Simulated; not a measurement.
# 1T-VSeTe monolayer in a perpendicular field, part 2 of 4

What dipole does a perpendicular field induce in the 1T-VSeTe monolayer? A positive field points along +c.

Plane-wave DFT, PBE-D4, built-in PAW (the session's first sound run).

So far. Step 2 (Relaxation): The lattice constant a goes from 3.465 to 3.440 Å.

### Step 3. Atoms held, field 0

A sawtooth potential applies the field, turning back in the middle of the vacuum. With the dipole correction the typed value is the field outside the slab. The induced dipole is small, so the SCF threshold is tight.

The cell differs from the one that the last finished run ended in (c 38.182 → 21.303 Å).

The input, input.yaml:

```yaml
crystal:
  lattice:
    - [3.4401358635, 0.0, 0.0]
    - [-1.7200679318, 2.9792450503, 0.0]
    - [0.0, 0.0, 21.3028700488]
  atoms:
    - { symbol: Te, position: [0.6666666667, 0.3333333333, 0.4224782848], spin: -0.05 }
    - { symbol: V, position: [0.0, 0.0, 0.5085547665], spin: 0.8 }
    - { symbol: Se, position: [0.3333333333, 0.6666666667, 0.5775217152], spin: -0.02 }
magnetization:
  spin_polarized: true
kpoints:
  mp_grid: { grid: [18, 18, 1] }
  band_path:
    path: [[0, 0, 0], [0.5, 0, 0], [0.33333333, 0.33333333, 0], [0, 0, 0]]
    npoints: 16
hamiltonian:
  xc: pbe
  dispersion: d4
scf:
  occupations: { method: fermi_dirac, width: 0.02585 }
  convergence: { dr2_threshold: 1.0e-10 }
efield:
  axis: 3
  dipole_correction: true
  ramp_position: 0.97
  ramp_width: 0.06
  amplitude: 0
output:
  dos: { projected: true, e_range: [-6, 5] }
  bader: true
  write_potential: true
  write_density: true
  volumetric_format: npy
  elf: true
```

Started as:

```
> dft run input.yaml --threads 4 --pin off --max-ram 6144MiB --backend cpu --events-out ev --progress --plain --runs-dir out
```

Numbers of over 12 decimals in the logs are rounded to 6 here.

Output:

```text
[...]
Crystal: 3 atoms, lattice volume = 218.333 Å³
Basis set: ecut = 420 eV, 4247 PW (Γ)
Bands: 28, of which v1, the nominal top of the filled ones, is band 23 counted from 1 (22 counted from 0)
Symmetry: 6 space group operations
k-points: 37 of 324 (time reversal used)
[...]
Starting moments: Σ|m| = 0.87 μB on 3 of 3 sites
[...]
SCF iter   1: F=—  HF=-15363.317678 eV  |F-HF|=—  |Δ(HF+E_count)|=         —  Δρ=1.09e-2 (↑1.09e-2 ↓8.22e-3)  dr2=1.60e0  dr2_m=3.67e-2  M=0.547 μB ∫|m|=0.661 μB  β_m=1.00  ethr=3.10e-3  p=-0.000 e·Å  D=-9.84e-8 V/Å  ΔV_dip=0.00 eV  dr2_dipole=1.89e-2  V_vac-E_F(+/−)=5.50/5.50 eV  ⟨swp⟩=10.9  Hψ=11270  notcnv=0
[...]
efield: sawtooth ramp at fractional position 0.9700 (set: `efield.ramp_position`, or a place that a band, a saddle search or an elastic batch's reference lends), width 0.0600; the density the first Hamiltonian is built on has a dipole p = -0.000 e·Å; the dipole correction subtracts the counter field D = -9.84e-8 V/Å, which shifts the + side's vacuum level by +0.00 eV against the − side's; the planar-averaged density in the ramp window peaks in size at 1.2e-5 e/Å³
[...]
SCF iter   2: F=—  HF=-15363.440441 eV  |F-HF|=—  |Δ(HF+E_count)|=   1.23e-1  Δρ=5.51e-3 (↑4.91e-3 ↓5.51e-3)  dr2=3.43e-1  dr2_m=1.61e-3  M=0.604 μB ∫|m|=0.713 μB  β_m=0.40  ethr=3.10e-3  p=-0.016 e·Å  D=-1.29e-2 V/Å  ΔV_dip=0.27 eV  dr2_dipole=2.27e-3  V_vac-E_F(+/−)=5.09/4.82 eV  ⟨swp⟩=2.4  Hψ=3235  notcnv=0  defer=55
density mixer auto → msr1: a metal under ldos (density of states about μ 1.18 of a free-electron gas's, 14 screened modes)
SCF iter   3: F=—  HF=-15363.790720 eV  |F-HF|=—  |Δ(HF+E_count)|=   3.50e-1  Δρ=4.47e-3 (↑3.23e-3 ↓4.47e-3)  dr2=3.07e-2  dr2_m=2.07e-2  M=0.675 μB ∫|m|=0.808 μB  β_m=0.66  ethr=7.61e-4  p=-0.024 e·Å  D=-1.98e-2 V/Å  ΔV_dip=0.42 eV  dr2_dipole=6.04e-5  V_vac-E_F(+/−)=4.82/4.40 eV  ⟨swp⟩=2.8  Hψ=3016  notcnv=0  defer=55
[...]
SCF iter  13: F=-15363.902173 eV  HF=-15363.902173 eV  |F-HF|=1.71e-10  |Δ(HF+E_count)|=  2.18e-11  Δρ=6.77e-8 (↑6.77e-8 ↓4.12e-8)  dr2=2.69e-11  dr2_m=2.98e-12  M=0.862 μB ∫|m|=1.116 μB  ethr=1.00e-12  p=-0.032 e·Å  D=-2.62e-2 V/Å  ΔV_dip=0.56 eV  dr2_dipole=4.00e-12  V_vac-E_F(+/−)=4.96/4.40 eV  ⟨swp⟩=7.6  Hψ=8196  notcnv=0
SCF 1 converged in 13 iterations: F = -15363.902173 eV  dr2 = 2.69e-11
[...]
NSCF: frozen V_eff on 49 k-points
efield: sawtooth ramp at fractional position 0.9700 (kept from the solve that this one continues, or follows in the run), width 0.0600; the density the first Hamiltonian is built on has a dipole p = -0.032 e·Å; the dipole correction subtracts the counter field D = -2.62e-2 V/Å, which shifts the + side's vacuum level by +0.56 eV against the − side's; the planar-averaged density in the ramp window peaks in size at 1.2e-5 e/Å³
SCF converged after 13 iterations
Magnetization: 0.8621 μB (22.9311 up, 22.0689 down)
Absolute magnetization: 1.1166 μB (∫|ρ↑−ρ↓|, with the PAW one-centre terms)
[...]
Per-site moments (μB) at R_I (Å): [(-0.053946, 1.115064), (0.805292, 1.019082), (-0.020807, 1.019082)]
Free energy (F): -15363.902173 eV
[...]
Internal energy: -15363.898506 eV  (E = F + TS)
E sigma→0 (E₀):  -15363.900340 eV
Entropy (-TS):   -0.003667 eV (-1.222 meV/atom)
Fermi energy:    0.202413 eV
Dipole field:    D = -0.026149 V/Å  (p = -0.031551 e·Å, saw-weighted, corrected)
Work function:   Φ+ = 4.9618 eV   Φ− = 4.4048 eV
Levels:          The Fermi level and band energies are counted from a zero that moves with the ramp; work functions are not
[...]
--- Band table (eV; the first three rows and the last of 74) ---
  k-point 0 ↑: bands = [... 19 lower, -2.1185, -0.3338, -0.3338, -0.0424, 1.5631, 1.5631, 3.6173, 3.6173, ... 1 higher]
  k-point 1 ↑: bands = [... 19 lower, -1.8717, -0.4089, -0.3796, -0.0740, 1.4112, 1.5651, 3.3150, 3.5467, ... 1 higher]
  k-point 2 ↑: bands = [... 19 lower, -1.6777, -0.7240, -0.4948, -0.1426, 1.1272, 1.5488, 2.7053, 3.3783, ... 1 higher]
  k-point 36 ↓: bands = [... 19 lower, -3.2043, -2.3398, -2.2358, 1.1695, 1.3379, 1.3458, 2.3844, 2.9073, ... 1 higher]
--- Bader charges: 3 sites ---
  site symbol  charge [e]  shift [e]    m [muB]
     0     Te     -0.4664     0.0010    -0.0562
     1      V      1.1584     0.0002     0.8965
     2     Se     -0.6920     0.0008     0.0218
  estimated error of the sums over rays = 8.8e-4 e
```

The job ended after 29 s (4 threads of Intel Xeon Platinum 8488C (Sapphire Rapids), shared host; peak memory 0.89 GiB; 1.7 min of CPU time).

Numbers from this step:

- energy at zero smearing: -15363.9003 eV
- total moment: 0.8621 μB
- site moments: -0.05395, 0.8053, -0.02081 μB
- work function, upper face: 4.962 eV
- work function, lower face: 4.405 eV
- dipole along the normal: -0.03155 e·Å
- step between the vacuum levels: 0.5570 eV

Running mean over a fixed 2.5 Å (it still follows the layers) of the planar mean; the ramp of the sawtooth is left out. Table of electron's electrostatic potential energy less the Fermi level by z:

```
z (Å)  electron's electrostatic potential energy less the Fermi level (eV)
  3.0                                                                 4.40
  3.5                                                                 4.40
  4.0                                                                 4.40
  4.5                                                                 4.40
  5.0                                                                 4.40
  5.5                                                                 4.39
  6.0                                                                 4.33
  6.5                                                                 4.10
  7.0                                                                 3.16
  7.5                                                                 1.63
  8.0                                                                0.591
  8.5                                                                -1.06
  9.0                                                                -2.62
  9.5                                                                -4.03
 10.0                                                                -4.92
 10.5                                                                -6.05
 11.0                                                                -6.21
 11.5                                                                -6.06
 12.0                                                                -4.81
 12.5                                                                -2.54
 13.0                                                               -0.311
 13.5                                                                 1.64
 14.0                                                                 3.39
 14.5                                                                 4.57
 15.0                                                                 4.87
 15.5                                                                 4.94
 16.0                                                                 4.96
 16.5                                                                 4.96
 17.0                                                                 4.96
 17.5                                                                 4.96
 18.0                                                                 4.96
```

The density of states has structure finer than the step of the table below, so its rows give means over 0.2 eV, whole bins alone (the curve runs from -6 to 1.99 eV). Peaks (eV: height): total -2.31: 7.53, -2.03: 7.37, 0.37: 8.82, 0.59: 6.43, 1.00: 5.78, 1.20: 9.45, 1.50: 10.7; up -4.59: 3.70, -2.69: 3.99, -2.31: 4.97, -0.40: 3.64, 0.37: 6.69, 0.48: 4.25, 0.59: 5.81; down -4.51: 3.29, -2.94: 2.23, -2.03: 6.08, 0.42: 3.01, 1.00: 5.12, 1.20: 9.00, 1.50: 10.7.

Table of density of states by energy, zero at the Fermi level; means over each step; values in states/eV a cell:

```
energy (eV)  total     up   down
       -5.8  0.559  0.339  0.221
       -5.6  0.756  0.391  0.365
       -5.4  0.794  0.409  0.386
       -5.2   1.12  0.663  0.460
       -5.0   1.66  0.851  0.810
       -4.8   2.59   1.38   1.22
       -4.6   3.82   2.03   1.78
       -4.4   2.94   1.40   1.54
       -4.2   1.76  0.633   1.13
       -4.0   1.38  0.801  0.583
       -3.8   1.06  0.451  0.612
       -3.6   1.88   1.27  0.610
       -3.4   2.98   1.58   1.40
       -3.2   3.29   1.75   1.54
       -3.0   2.61  0.918   1.69
       -2.8   2.29   1.43  0.858
       -2.6   3.84   2.16   1.68
       -2.4   4.94   2.73   2.21
       -2.2   4.13   1.69   2.44
       -2.0   3.55   1.35   2.20
       -1.8   3.26   1.76   1.50
       -1.6   2.22  0.852   1.37
       -1.4   1.16  0.650  0.510
       -1.2   1.28  0.804  0.479
       -1.0   1.45  0.869  0.581
       -0.8   1.43  0.772  0.661
       -0.6   1.68   1.24  0.442
       -0.4   2.43   2.11  0.321
       -0.2   1.53  0.941  0.587
        0.0   1.37  0.521  0.852
        0.2   1.81  0.689   1.12
        0.4   5.82   3.88   1.94
        0.6   3.61   2.98  0.626
        0.8   1.49   1.10  0.389
        1.0   2.62  0.693   1.93
        1.2   4.10  0.504   3.59
        1.4   4.23  0.340   3.89
        1.6   2.52   1.11   1.41
        1.8   1.13   1.13      0
```

Projected DOS per atom over height of the atomic layer and energy from the Fermi level. Layers: Te V Se from below.

Ten even steps from '0' (0.08 states/eV) to '9' (3.53 states/eV), each cell a mean:
```
020
161
160
040
190
020
040
020
110
100
312
434
234
122
223
111
101
213
214
100
100
000
```
Columns: height of the atomic layer (Å) from 9 to 12.3 (not evenly spaced); rows upwards: energy from the Fermi level (eV) from -5.96 to 1.96.

Projected DOS per atom, spin up over height of the atomic layer and energy from the Fermi level. Layers: Te V Se from below.

Values in states/eV, 22 rows by 3 columns, each cell a mean:
```
0.18 0.73 0.31
0.10 0.27 0.18
0.20 0.20 0.19
0.33 1.33 0.21
0.38 2.26 0.18
0.06 0.39 0.04
0.15 1.25 0.26
0.16 0.66 0.13
0.18 0.52 0.11
0.26 0.27 0.15
0.63 0.40 0.45
0.69 0.63 0.59
0.61 0.79 0.75
0.25 0.40 0.48
0.46 0.51 0.72
0.30 0.29 0.41
0.22 0.16 0.29
0.46 0.25 0.46
0.58 0.27 0.84
0.37 0.17 0.23
0.22 0.09 0.09
0.14 0.06 0.05
```
Columns: height of the atomic layer (Å) from 9 to 12.3 (not evenly spaced); rows upwards: energy from the Fermi level (eV) from -5.96 to 1.96.

Projected DOS per atom, spin down over height of the atomic layer and energy from the Fermi level. Layers: Te V Se from below.

Values in states/eV, 22 rows by 3 columns, each cell a mean:
```
0.01 0.17 0.06
0.37 2.18 0.28
0.36 2.08 0.16
0.06 0.36 0.03
0.12 1.28 0.16
0.09 0.64 0.10
0.09 0.25 0.05
0.25 0.21 0.09
0.26 0.16 0.09
0.38 0.15 0.21
0.63 0.34 0.59
0.79 0.69 0.88
0.49 0.51 0.73
0.32 0.37 0.59
0.49 0.32 0.65
0.19 0.16 0.32
0.28 0.12 0.25
0.57 0.28 0.73
0.50 0.19 0.66
0.36 0.12 0.16
0.24 0.07 0.07
0.11 0.03 0.03
```
Columns: height of the atomic layer (Å) from 9 to 12.3 (not evenly spaced); rows upwards: energy from the Fermi level (eV) from -5.96 to 1.96.

Deep bands are left out, so band numbers here count from the lowest band kept and differ from the log's. Electronic bands along the path, in eV, zero at the Fermi level; # counts the bands kept:

```
  point  up #5  up #7  up #8  up #9  down #5  down #6  down #7  down #8
      Γ  -0.54  -0.24   1.36   1.36     0.33     0.33     0.51     1.35
halfway  -1.73  -0.66   0.49   1.01    -1.66    -0.49     0.08     1.18
      M  -2.37  -0.74   0.30   0.63    -2.32    -0.73    -0.30     1.20
halfway  -2.47  -0.20   0.40   0.50    -2.36    -2.33     0.46     1.26
      K  -2.68   0.22   0.22   0.33    -2.54    -2.44     0.97     1.14
halfway  -1.94  -0.39   0.36   0.82    -1.76    -1.35     0.41     0.99
      Γ  -0.54  -0.24   1.36   1.36     0.33     0.33     0.51     1.35
```

Spin density in the ca plane at fractional y = 0.000, with atoms of V within 0.2 Å of it.

Ten even steps from '0' (-0.11 × 1e-1 e/Å³) to '9' (9.64 × 1e-1 e/Å³), each cell a mean:
```
00000000000000000014741000000000000000000000
00000000000000000001210000000000000000000000
00000000000000000000000000000000000000000000
00000000000000000000000000000000000000000000
00000000000000000000000000000000000000000000
00000000000000000000000000000000000000000000
00000000000000000000100000000000000000000000
00000000000000000002421000000000000000000000
00000000000000000015962000000000000000000000
```
Columns run along c (16.0 Å, from fractional 0.17 to 0.92 of the cell), rows up along a (3.4 Å). Atoms in or near the plane, at fractional coordinates: V at (0.51, 0.00).

Electrostatic potential energy in the ca plane at fractional y = 0.000, with atoms of V within 0.2 Å of it. With pseudopotentials it is smooth inside the atoms' cores, unlike the true potential.

Ten even steps from '0' (-27 eV) to '9' (5 eV), each cell a mean:
```
99999999999999999999985000027999999999999999
99999999999999999988887300168899999999999999
99999999999999999887677766678889999999999999
99999999999999999864457888886678999999999999
99999999999999999863357888876578999999999999
99999999999999999875567877887788999999999999
99999999999999999987777632478899999999999999
99999999999999999998886100048999999999999999
99999999999999999999985001017999999999999999
```
Columns run along c (16.0 Å, from fractional 0.09 to 0.84 of the cell; values clipped at the 3rd and 97th percentile), rows up along a (3.4 Å). Atoms in or near the plane, at fractional coordinates: V at (0.51, 0.00).

Valence density in the ca plane at fractional y = 0.000, with atoms of V within 0.2 Å of it. It is the smooth field of the valence electrons, not physical close to the nuclei.

Values in units of 1e0 e/Å³, 5 rows by 16 columns, each cell a mean:
```
0.0 0.0 0.0 0.0 0.0 0.1 0.7 5.7 0.6 0.1 0.0 0.0 0.0 0.0 0.0 0.0
0.0 0.0 0.0 0.0 0.1 0.3 0.3 0.3 0.3 0.2 0.0 0.0 0.0 0.0 0.0 0.0
0.0 0.0 0.0 0.0 0.1 0.5 0.3 0.2 0.4 0.3 0.0 0.0 0.0 0.0 0.0 0.0
0.0 0.0 0.0 0.0 0.1 0.3 0.3 0.8 0.3 0.2 0.0 0.0 0.0 0.0 0.0 0.0
0.0 0.0 0.0 0.0 0.0 0.1 0.9 8.7 0.8 0.1 0.0 0.0 0.0 0.0 0.0 0.0
```
Columns run along c (16.0 Å, from fractional 0.17 to 0.92 of the cell), rows up along a (3.4 Å). Atoms in or near the plane, at fractional coordinates: V at (0.51, 0.00).

The work function of the upper face is 4.96 eV.

### Step 4. Atoms held, field 0.05 V/Å

Edit input.yaml of step 3 so:

```diff
@@ -27,6 +27,4 @@
   ramp_width: 0.06
-  amplitude: 0
+  amplitude: 0.05
 output:
-  dos: { projected: true, e_range: [-6, 5] }
-  bader: true
   write_potential: true
@@ -34,2 +32 @@
   volumetric_format: npy
-  elf: true
```

Output:

```text
[...]
Crystal: 3 atoms, lattice volume = 218.333 Å³
Basis set: ecut = 420 eV, 4247 PW (Γ)
Bands: 28, of which v1, the nominal top of the filled ones, is band 23 counted from 1 (22 counted from 0)
Symmetry: 6 space group operations
k-points: 37 of 324 (time reversal used)
[...]
Starting moments: Σ|m| = 0.87 μB on 3 of 3 sites
[...]
k-point 1 ↑: bands = [... 19 lower, -1.8782, -0.4136, -0.3843, -0.0752, 1.4072, 1.5608, 3.3091, 3.5409, ... 1 higher]
  k-point 2 ↑: bands = [... 19 lower, -1.6847, -0.7289, -0.4995, -0.1446, 1.1234, 1.5443, 2.7001, 3.3726, ... 1 higher]
  k-point 36 ↓: bands = [... 19 lower, -3.2073, -2.3394, -2.2453, 1.1637, 1.3331, 1.3413, 2.3804, 2.9035, ... 1 higher]
[key lines of the parts left out:]
SCF converged after 13 iterations
Magnetization: 0.8629 μB (22.9315 up, 22.0685 down)
Free energy (F): -15363.901006 eV
Fermi energy:    0.198190 eV
Dipole field:    D = -0.012551 V/Å  (p = -0.015143 e·Å, saw-weighted, corrected)
```

Run time: 16 s. Hardware: 4 threads; peak memory 0.92 GiB.

The dipole is -0.0151 e·Å, 0.0164 e·Å from its value without field.

### Step 5. Atoms held, field -0.05 V/Å

Edit input.yaml of step 4 so:

```diff
@@ -27,3 +27,3 @@
   ramp_width: 0.06
-  amplitude: 0.05
+  amplitude: -0.05
 output:
```

Output:

```text
[...]
Crystal: 3 atoms, lattice volume = 218.333 Å³
Basis set: ecut = 420 eV, 4247 PW (Γ)
Bands: 28, of which v1, the nominal top of the filled ones, is band 23 counted from 1 (22 counted from 0)
Symmetry: 6 space group operations
k-points: 37 of 324 (time reversal used)
[...]
Starting moments: Σ|m| = 0.87 μB on 3 of 3 sites
[...]
k-point 1 ↑: bands = [... 19 lower, -1.8654, -0.4045, -0.3752, -0.0732, 1.4150, 1.5692, 3.3204, 3.5522, ... 1 higher]
  k-point 2 ↑: bands = [... 19 lower, -1.6709, -0.7193, -0.4903, -0.1409, 1.1307, 1.5530, 2.7101, 3.3837, ... 1 higher]
  k-point 36 ↓: bands = [... 19 lower, -3.2015, -2.3404, -2.2265, 1.1750, 1.3425, 1.3500, 2.3880, 2.9108, ... 1 higher]
[key lines of the parts left out:]
SCF converged after 13 iterations
Magnetization: 0.8613 μB (22.9307 up, 22.0693 down)
Free energy (F): -15363.904161 eV
Fermi energy:    0.206383 eV
Dipole field:    D = -0.039743 V/Å  (p = -0.047954 e·Å, saw-weighted, corrected)
```

Wall time 15 s (4 threads); peak memory 0.92 GiB.

The dipole is -0.0480 e·Å, -0.0164 e·Å from its value without field.

### Step 6. Single point, field 0.1 V/Å

Edit input.yaml of step 5 so:

```diff
@@ -25,5 +25,5 @@
   dipole_correction: true
-  ramp_position: 0.97
-  ramp_width: 0.06
-  amplitude: -0.05
+  ramp_position: 0.9484
+  ramp_width: 0.0948
+  amplitude: 0.1
 output:
```

Output:

```text
[...]
Crystal: 3 atoms, lattice volume = 218.333 Å³
Basis set: ecut = 420 eV, 4247 PW (Γ)
Bands: 28, of which v1, the nominal top of the filled ones, is band 23 counted from 1 (22 counted from 0)
Symmetry: 6 space group operations
k-points: 37 of 324 (time reversal used)
[...]
Starting moments: Σ|m| = 0.87 μB on 3 of 3 sites
[...]
k-point 1 ↑: bands = [... 19 lower, -1.8762, -0.4097, -0.3804, -0.0677, 1.4117, 1.5650, 3.3118, 3.5438, ... 1 higher]
  k-point 2 ↑: bands = [... 19 lower, -1.6832, -0.7252, -0.4957, -0.1379, 1.1283, 1.5484, 2.7035, 3.3756, ... 1 higher]
  k-point 36 ↓: bands = [... 19 lower, -3.2017, -2.3304, -2.2462, 1.1665, 1.3369, 1.3455, 2.3851, 2.9083, ... 1 higher]
[key lines of the parts left out:]
SCF converged after 13 iterations
Magnetization: 0.8637 μB (22.9318 up, 22.0682 down)
Free energy (F): -15363.900659 eV
Fermi energy:    0.202569 eV
Dipole field:    D = 0.001055 V/Å  (p = 0.001274 e·Å, saw-weighted, corrected)
```

Elapsed: 16 s, on 4 threads; peak memory 0.91 GiB.

The dipole is 0.00127 e·Å, 0.0328 e·Å from its value without field.

### Step 7. Atoms held, field 0.2 V/Å

Edit input.yaml of step 6 so:

```diff
@@ -27,3 +27,3 @@
   ramp_width: 0.0948
-  amplitude: 0.1
+  amplitude: 0.2
 output:
```

Output:

```text
[...]
Crystal: 3 atoms, lattice volume = 218.333 Å³
Basis set: ecut = 420 eV, 4247 PW (Γ)
Bands: 28, of which v1, the nominal top of the filled ones, is band 23 counted from 1 (22 counted from 0)
Symmetry: 6 space group operations
k-points: 37 of 324 (time reversal used)
[...]
Starting moments: Σ|m| = 0.87 μB on 3 of 3 sites
[...]
k-point 1 ↑: bands = [... 19 lower, -1.8840, -0.4138, -0.3844, -0.0647, 1.4087, 1.5615, 3.3035, 3.5286, ... 1 higher]
  k-point 2 ↑: bands = [... 19 lower, -1.6922, -0.7298, -0.5000, -0.1366, 1.1258, 1.5447, 2.6979, 3.3696, ... 1 higher]
  k-point 36 ↓: bands = [... 19 lower, -3.2023, -2.3244, -2.2600, 1.1601, 1.3324, 1.3418, 2.3824, 2.9058, ... 1 higher]
[key lines of the parts left out:]
SCF converged after 13 iterations
Magnetization: 0.8651 μB (22.9326 up, 22.0674 down)
Free energy (F): -15363.902429 eV
Fermi energy:    0.199368 eV
Dipole field:    D = 0.028281 V/Å  (p = 0.034123 e·Å, saw-weighted, corrected)
```

Run time: 16 s. Hardware: 4 threads; peak memory 0.92 GiB.

The dipole is 0.0341 e·Å, 0.0657 e·Å from its value without field.

[end of part 2 of 4]

[Logs are printed without paths, hosts, clocks, repeated set-up lines and the standing remarks that a program may print on its own settings, such as how far it seeks lower states.]

[Hosts, paths, dates, database ids (printed as entryN), source tags and the programs' standing remarks are cut or masked in the printed files.]

[Maps of the electrostatic potential energy from the program leave out the sawtooth potential of an applied field or a dipole correction, so their vacuum need not be flat; planar profiles and work functions include it.]

[The density of states shown here was stored with 400 of the rows of the run's finer table, so its peaks can read low, often by over a quarter, or be missed, and its means over a window can be off by a tenth or more.]
